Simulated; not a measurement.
# Amorphous Li3PO4: valence band and core levels, part 7 of 7

Aim: make a small model of amorphous Li3PO4 and see how disorder spreads its core levels and valence spectrum.

DFT, PBE, plane-wave PAW, default files, scalar-relativistic.

So far. Step 5 (Dynamics at 300 K): Beyond half the shortest lattice vector, 3.5 Å, g(r) counts periodic images.

## (7) Valence states (continued)

The intensity has structure finer than the step of the table below, so its rows give means over 1 eV, whole bins alone (the curve runs from -24.4 to 1.46 eV). Peaks (eV: height): P K-beta -18.6: 100.0, -5.8: 95.8, -0.5: 32.3; P K-beta, E along x -18.5: 111, -6.0: 103; P K-beta, E along y -18.5: 88.8, -5.7: 91.1, -3.8: 54.9, -1.2: 35.8; P K-beta, E along z -18.8: 108, -5.9: 98.9, -0.5: 49.4; P L2,3 -20.7: 98.6, -19.6: 42.2, -10.4: 87.7, -8.2: 84.9.

Shapes are the site's partial DOS without matrix elements, which overweights lines from ligand s bands. Table of intensity by emission energy less the core level's binding energy, zero at the valence-band maximum; means over each step; 7 of 9 lines; values in % of the unpolarised maximum:

```
emission energy less the core level's binding energy (eV)  P K-beta  P K-beta, E along x  P K-beta, E along y  P K-beta, E along z  P L2,3    O K  O K, E along x
                                                      -23      3.29                 1.66                 5.78                 2.42    7.60  0.556           0.741
                                                      -22      7.94                 4.09                 13.4                 6.36    17.2   1.38            1.54
                                                      -21      13.6                 12.6                 12.4                 15.7    62.7   2.30            2.72
                                                      -20      21.1                 25.1                 17.4                 20.7    17.0  0.851            1.06
                                                      -19      81.6                 92.4                 64.0                 88.3    6.77   1.40            1.70
                                                      -18      44.9                 54.4                 41.6                 38.6   0.238  0.617           0.692
                                                      -17      8.69                 7.47                 11.0                 7.61   0.525  0.711           0.803
                                                      -16      8.25                 7.04                 11.3                 6.43    2.86   2.06            2.98
                                                      -15      2.59                 2.79                 2.79                 2.19   0.200  0.267           0.348
                                                      -14      1.40                 1.41                 1.47                 1.32  0.0619  0.169           0.177
                                                      -13      1.24                 1.19                 1.35                 1.19  0.0623  0.205           0.207
                                                      -12      1.55                 1.40                 1.82                 1.44   0.130  0.313           0.311
                                                      -11      5.33                 4.24                 7.50                 4.24    13.6   2.86            2.79
                                                      -10      7.18                 5.49                 10.3                 5.72    20.4   4.41            4.23
                                                       -9      7.65                 5.82                 10.7                 6.45    19.7   8.96            7.90
                                                       -8      15.5                 12.7                 17.8                 15.9    42.4   14.4            14.4
                                                       -7      53.9                 52.1                 56.2                 53.5    12.2   31.8            36.7
                                                       -6      90.2                 97.3                 81.1                 92.3    4.66   55.1            55.5
                                                       -5      51.5                 46.5                 49.4                 58.7    2.35   41.6            44.8
                                                       -4      41.0                 23.6                 49.4                 50.1    6.43   71.3            67.0
                                                       -3      24.9                 18.6                 29.6                 26.5    3.26   85.8            80.7
                                                       -2      19.1                 17.1                 24.8                 15.4    13.3   79.2            73.2
                                                       -1      28.4                 15.0                 34.0                 36.0    20.1   50.2            52.6
                                                        0      17.6                 7.62                 19.9                 25.1    10.1   23.7            17.5
```

Sums over each group's atoms; left-over states aren't shared out by site. Site centres, by row:

```
group  element  shell  occupied states  centre of occupied part (eV)  centre up to the window's top (eV)
   Li       Li     2s            3.426                        -9.148                               1.942
    P        P     3s             4.25                        -12.27                              -6.426
    P        P     3p            9.019                        -9.766                              -1.709
    O        O     2s            27.95                        -17.26                              -15.21
    O        O     2p            81.32                        -4.083                              -3.211
```

Window up to 8.8 eV. Shell moments, by row:

```
element  shell  occupied states an atom  centre of occupied part (eV)  rms width of occupied part (eV)  centre up to the window's top (eV)  rms width up to the window's top (eV)
     Li     2s                   0.2855                        -9.148                            7.669                               1.942                                  8.308
      O     2s                    1.747                        -17.26                            4.622                              -15.21                                  7.929
      O     2p                    5.082                        -4.083                             3.15                              -3.211                                  4.114
      P     3s                    1.062                        -12.27                            7.607                              -6.426                                  10.96
      P     3p                    2.255                        -9.766                            6.962                              -1.709                                  9.589
     Li    2p*                   0.1546                        -3.312                            2.066                                5.68                                  3.841
```

Electrostatic potential energy in the ab plane at fractional z = 0.942, with atoms of Li and P and O within 0.2 Å of it. With pseudopotentials it is smooth inside the atoms' cores, unlike the true potential.

Ten even steps from '0' (-52 eV) to '9' (9 eV), each cell a mean:
```
99999961001799997568
99999973003799998889
99999987557899999999
99889999889999999999
98778999999999999999
98888999999999779999
99999999999997325999
99999999999995104788
89999999999997324445
68999999999999864001
58999999987789972000
68999999974468984001
89999999963368975446
99999999985579832478
99999987898899721489
99999832489999854699
99999721389999998999
99999843478999999889
99999985446899997668
99999973002799986457
```
Columns run along a (7.0 Å; values clipped at the 3rd and 97th percentile), rows up along b (7.0 Å). Atoms in or near the plane, at fractional coordinates: Li at (0.54, 0.37), P at (0.44, 0.96), P at (0.90, 0.46), O at (0.35, 0.17), O at (0.74, 0.62).

ELF in the ab plane at fractional z = 0.942, with atoms of Li and P and O within 0.2 Å of it. It is the smooth field of the valence electrons, not physical close to the nuclei.

Ten even steps from '0' (0.00) to '9' (0.96), each cell a mean:
```
22000132003433202640
32001245445432100001
21001235786311000002
00001223575200010001
00100211231002454200
00000110000036887510
00000000000268778631
21000000000478647742
32100000000478768733
32100000000146777301
32100000002201233000
32000000039930135311
21000022029941578753
10001466414514876773
00004788850006876773
00026887884004888873
00026875774101478741
00014777773100122100
00002567753211001430
01000244203432104971
```
Columns run along a (7.0 Å), rows up along b (7.0 Å). Atoms in or near the plane, at fractional coordinates: Li at (0.54, 0.37), P at (0.44, 0.96), P at (0.90, 0.46), O at (0.35, 0.17), O at (0.74, 0.62).

Valence density in the ab plane at fractional z = 0.942, with atoms of Li and P and O within 0.2 Å of it. It is the smooth field of the valence electrons, not physical close to the nuclei.

Values in e/Å³, 11 rows by 16 columns, each cell a mean:
```
0.1 0.1 0.1 0.1 0.2 0.5 0.4 0.3 0.6 0.4 0.2 0.1 0.1 0.7 1.2 0.2
0.1 0.1 0.1 0.1 0.2 0.4 0.5 0.5 0.4 0.2 0.1 0.1 0.0 0.0 0.1 0.1
0.0 0.1 0.2 0.1 0.1 0.1 0.1 0.1 0.1 0.1 0.1 0.3 0.3 0.2 0.1 0.0
0.1 0.1 0.1 0.0 0.0 0.0 0.0 0.0 0.0 0.1 0.8 3.3 3.8 1.2 0.3 0.1
0.3 0.1 0.1 0.0 0.0 0.0 0.0 0.0 0.0 0.2 1.0 4.1 4.6 1.9 0.6 0.4
0.5 0.2 0.1 0.0 0.0 0.0 0.0 0.0 0.1 0.2 0.2 0.6 1.0 0.8 0.3 0.4
0.3 0.1 0.0 0.0 0.0 0.0 0.0 0.3 4.5 3.5 0.3 0.3 0.7 1.1 0.7 0.5
0.1 0.0 0.0 0.1 0.2 0.4 0.4 0.3 1.7 1.3 0.2 0.9 3.7 3.9 1.4 0.4
0.0 0.0 0.0 0.2 1.3 4.1 3.6 0.9 0.2 0.1 0.1 0.7 2.9 3.1 1.0 0.2
0.0 0.0 0.0 0.2 1.2 3.9 3.5 1.1 0.3 0.1 0.1 0.1 0.3 0.4 0.2 0.1
0.1 0.0 0.0 0.1 0.3 0.8 0.9 0.6 0.4 0.3 0.1 0.1 0.1 1.8 3.2 0.5
```
Columns run along a (7.0 Å), rows up along b (7.0 Å). Atoms in or near the plane, at fractional coordinates: Li at (0.54, 0.37), P at (0.44, 0.96), P at (0.90, 0.46), O at (0.35, 0.17), O at (0.74, 0.62).

Recipe: projected DOS times atomic cross section and asymmetry factor (linear light, 10° from the polarisation), occupied states only, Fermi edge at 300 K, a Lorentzian width of 0.05 eV growing by 0 eV per eV of binding energy, and a resolution of 0.1 eV. Curves are cut 10 eV under the photon energy, above any shell that the free atom's threshold puts out of reach, or at the lower edge of the window: 11.2 eV at 21.2 eV, 24.5 eV at 100 eV, 24.5 eV at 1486.7 eV, 24.5 eV at 5950 eV and 24.5 eV at 8047.8 eV. A star in tables and legends marks shells that hold the states left over by the projection (1.5 % of the filled ones), a stand-in for orbitals that the files don't project on. Matrix elements of the solid and inelastic losses aren't modelled, nor non-dipole terms, which matter above 3 keV.

Share of each shell in the spectrum's area (%), by photon energy:

```
shell  21.2 eV  100 eV  1486.7 eV  5950 eV  8047.8 eV
 O 2s      0.0    26.2       79.4     81.1       80.4
 O 2p     97.5    69.4        7.9      1.6        1.1
 P 3s      0.1     1.5        9.6     16.3       17.7
 P 3p      1.5     2.7        3.0      1.0        0.8
```

Cross sections used, in Mb an electron:

```
shell  21.2 eV  100 eV  1486.7 eV  5950 eV  8047.8 eV
 O 2s        -    0.26     9.4e-4   1.8e-5     7.3e-6
 O 2p      2.7    0.29     6.3e-5   3.1e-7     9.4e-8
 P 3s    0.075   0.097     7.5e-4   2.4e-5     1.1e-5
 P 3p     0.40    0.10     1.6e-4   1.5e-6     4.8e-7
```

The largest force component on a free atom is 0.037 eV/Å, a little over the usual target of 0.03 eV/Å.

## (8) Core holes

Core levels are what XPS measures. Each chosen atom gets a core hole in a self-consistent pass of its own.

input.yaml

```yaml
crystal:
  lattice:
    - [7.0445875926, 0.0, 0.0]
    - [0.0, 7.0445875926, 0.0]
    - [0.0, 0.0, 7.0445875926]
  atoms:
    - { symbol: Li_h, position: [0.6595260823, 0.6847998251, 0.7068364391] }
    - { symbol: Li_h, position: [0.1954855062, 0.263521193, 0.7156405747] }
    - { symbol: Li, position: [0.1385798286, 0.7573245754, 1.0280618131] }
    - { symbol: Li, position: [0.1915836164, 0.1041106693, 0.2335074048] }
    - { symbol: Li, position: [0.0594298754, 0.5170797565, 0.4811262211] }
    - { symbol: Li, position: [0.6167037398, 0.9969311018, 0.5149198748] }
    - { symbol: Li, position: [0.8488904919, 0.7398759048, 0.1935586518] }
    - { symbol: Li, position: [-0.1585103903, 0.1385210128, 0.2334145627] }
    - { symbol: Li, position: [0.5420311225, 0.3706178826, 0.9415255928] }
    - { symbol: Li, position: [0.8758275954, 0.006117098, 0.9103246046] }
    - { symbol: Li, position: [0.459385735, 0.8276081167, 0.2510016735] }
    - { symbol: Li, position: [0.7864723152, 0.2748366802, 0.6828675855] }
    - { symbol: P_h, position: [0.4861008884, 0.3875917344, 0.4533069226] }
    - { symbol: P_h, position: [0.4370658836, 0.9649197515, -0.0829431018] }
    - { symbol: P, position: [0.1729426213, 0.8502284938, 0.5720862185] }
    - { symbol: P, position: [0.9023661035, 0.4636800855, 0.9552740079] }
    - { symbol: O_h, position: [0.3542586859, 0.1711288529, -0.081106144] }
    - { symbol: O_h, position: [0.6751071588, 0.7139687797, 0.4055796256] }
    - { symbol: O, position: [0.0413496824, 0.5112735981, 0.1180922285] }
    - { symbol: O, position: [0.6143704295, -0.0438974302, 0.7816111725] }
    - { symbol: O, position: [-0.0014685758, 0.9458196875, 0.1338605083] }
    - { symbol: O, position: [0.2714541345, 0.3564024277, 0.446497677] }
    - { symbol: O, position: [0.8015098914, 0.2670954444, -0.0236587693] }
    - { symbol: O, position: [0.2744818319, 0.8262581105, 0.7865589608] }
    - { symbol: O, position: [0.0325433442, 0.0307130359, 0.6585049978] }
    - { symbol: O, position: [0.3230812896, -0.0500837912, 0.4444985509] }
    - { symbol: O, position: [0.5608712283, 0.4271426782, 0.6546233606] }
    - { symbol: O, position: [0.5159832482, 0.5881462385, 0.3346814443] }
    - { symbol: O, position: [0.7415525566, 0.6151304258, 0.956898193] }
    - { symbol: O, position: [0.5990388344, 0.2327660662, 0.3521207333] }
    - { symbol: O, position: [-0.000377511, 0.456921924, 0.7550051786] }
    - { symbol: O, position: [-0.1059251155, 0.1034449163, 0.515771624] }
kpoints:
  mp_grid: { grid: [2, 2, 2] }
scf:
  occupations: { method: fermi_dirac, width: 0.03 }
  n_extra_bands: 24
hamiltonian:
  xc: pbe
  pseudopotentials: { kind: paw }
output:
  forces: true
  core_levels:
    shells: { Li_h: "1s", P_h: "2p", O_h: "1s" }
    counted_from: conduction_bottom
    add_spin: false
```

The run is started by

```sh
$ dft run input.yaml --threads 3 --pin off --max-ram 8192MiB --backend cpu --events-out ev --progress --plain --runs-dir out
```

Numbers of over 12 decimals in the logs are rounded to 6 here.

Output:

```text
Error: pseudopotential record <dir> output.core_levels.shells: no 1s core hole can be made of this Li record: its frozen core holds no 1s shell, nor is that a full one between the 1s and the outermost: it holds none.
Fix: name a PAW record that freezes 1s for Li under hamiltonian.pseudopotentials.paw (`Li: <path>`).
```

It took 0.32 s on 3 threads of Intel Xeon at 2.80GHz (Skylake/Cascade Lake), shared host; peak memory 0.12 GiB.

The program refused the input before any cycle.

The program's message: “Error: pseudopotential record <dir> output.core_levels.shells: no 1s core hole can be made of this Li record: its frozen core holds no 1s shell, nor is that a full one between the 1s and the outermost …”

## (9) Summary of results

```yaml
strongest_listed_peak_within_13_ev_of_the_zero_at_1486p7_ev: 8.1 eV binding, mostly O 2s
strongest_listed_peak_within_13_ev_of_the_zero_at_21p2_ev: 3.7 eV binding, mostly O 2p
```

**Reading.** A full set of core levels wasn't obtained: the run with holes failed. At 21.2 eV the valence spectrum has its highest listed peaks within 10.8 eV at 1.7 eV (O 2p), 2.0 eV (O 2p), 2.8 eV (O 2p), 3.7 eV (O 2p) and 5.7 eV (O 2p). At 1486.7 eV the valence spectrum has its highest listed peaks within 13 eV at 5.7 eV (O 2s), 8.1 eV (O 2s), 9.2 eV (O 2s) and 10.5 eV (P 3s), and the deeper O 2s line at 18.5 eV is higher still. The shell named is the one with most of the intensity, cross sections included, not always the one with most states there. In the main run, from 1486.7 eV towards hard X-rays the P 3s share grows by 8 points, as its cross section falls more slowly with photon energy than those of the shells it gains on. The spectra rest on a 2×2×2 mesh, so closely spaced maxima can be ripples of the mesh. The dynamics last under a picosecond in a cell of a few dozen atoms, so the model holds more coordination defects than a real glass. The relaxed model holds 2 O–O bonds under 1.6 Å, peroxide defects that a slower quench would remove.

[Logs are printed without paths, hosts, clocks, repeated set-up lines and the standing remarks that a program may print on its own settings, such as how far it seeks lower states.]

[Hosts, paths, dates, database ids (printed as entryN), source tags and the programs' standing remarks are cut or masked in the printed files.]

[Maps of the electrostatic potential energy from the program leave out the sawtooth potential of an applied field or a dipole correction, so their vacuum need not be flat; work functions include it.]
